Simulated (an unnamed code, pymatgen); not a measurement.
# Powder patterns of Sn₂Te₂AuSI with pymatgen

Wanted: positions, intensities and indices of the lines of Sn2Te2AuSI. The structure is made up (other elements in a known structure type) and was relaxed with DFT (PBEsol) in that symmetry; it need not be stable.

Library: pymatgen 2026.9.24; kinematic powder neutron diffraction, constant wavelength, bound coherent scattering lengths of natural elements, Lorentz factor 1/(sin² θ cos θ), nuclear scattering alone.

## Run 1: neutrons of λ = 1.909 Å

Contents of sample.cif:

```cif
data_sample
_cell_length_a 15.28283
_cell_length_b 4.35355
_cell_length_c 7.41894
_cell_angle_alpha 90.0000
_cell_angle_beta 95.5513
_cell_angle_gamma 90.0000
_space_group_name_H-M_alt 'Cm'
_space_group_IT_number 8
loop_
_space_group_symop_operation_xyz
  'x,y,z'
  'x,-y,z'
  'x+1/2,y+1/2,z'
  'x+1/2,-y+1/2,z'
loop_
_atom_site_label
_atom_site_type_symbol
_atom_site_fract_x
_atom_site_fract_y
_atom_site_fract_z
_atom_site_occupancy
  Au1 Au 0.18665 0.500000 0.45450 1
  I1 I 0.00634 0.500000 0.43397 1
  Te1 Te 0.26445 0.000000 0.33925 1
  Te2 Te 0.24422 0.500000 0.81736 1
  Sn1 Sn 0.17219 0.000000 0.00175 1
  Sn2 Sn 0.42697 0.000000 0.06270 1
  S1 S 0.01248 0.000000 0.94936 1
```

run.py:

```python
from pymatgen.analysis.diffraction.neutron import NDCalculator
from pymatgen.core import Structure

s = Structure.from_file("sample.cif")
print(s.composition.formula, "|", len(s), "sites | density %.3f g/cm^3" % s.density)
calc = NDCalculator(wavelength=1.909, debye_waller_factors={"Au": 0.54, "I": 0.46, "Te": 0.54, "Sn": 0.52, "S": 0.64})
pat = calc.get_pattern(s, two_theta_range=(1, 35))
rows = sorted(zip(pat.y, pat.x, pat.d_hkls, pat.hkls), key=lambda r: -r[0])[:25]
print("the strongest lines\n     I   2theta       d  hkl")
for i, tt, d, hkls in rows:
    print("%6.1f %8.3f %7.4f  " % (i, tt, d) + " ".join("(" + " ".join(map(str, h["hkl"])) + ")x%d" % h["multiplicity"] for h in hkls))
```

```console
$ python run.py
```

```text
Sn4 Te4 Au2 S2 I2 | 14 sites | density 5.736 g/cm^3
the strongest lines
     I   2theta       d  hkl
 100.0   30.036  3.6835  (1 1 -1)x4
  47.0   29.073  3.8028  (4 0 0)x2
  44.0   29.965  3.6921  (0 0 2)x2
  40.0   14.419  7.6056  (2 0 0)x2
  30.1   34.687  3.2019  (2 0 2)x2
  18.1   26.365  4.1855  (1 1 0)x4
  11.8   14.854  7.3841  (0 0 1)x2
  10.4   33.593  3.3030  (3 1 0)x4
   8.0   31.446  3.5223  (4 0 -1)x2
   6.9   19.719  5.5743  (2 0 -1)x2
   5.4   21.751  5.0590  (2 0 1)x2
   3.5   34.104  3.2551  (4 0 1)x2
   2.2   30.747  3.6004  (1 1 1)x4
   0.5   32.072  3.4553  (2 0 -2)x2
```

Time and hardware: 1.1 s on 4 threads of Arm Neoverse V2, on a shared host, peak memory 0.17 GiB.

14 lines are printed; the strongest is 1 1 -1 at 30.04° (d = 3.683 Å).

**Reading.** The cell of run 1 is monoclinic, Cm. All indices obey h+k=2n, so the lattice is C-centred (C). The space group sets no further condition on zones or rows. Absences alone leave C2, Cm and C2/m; intensities must choose among them.

[Logs are printed without paths, hosts, clocks, repeated set-up lines and the standing remarks that a program may print on its own settings, such as how far it seeks lower states.]

[A formula made up here can match a known compound.]
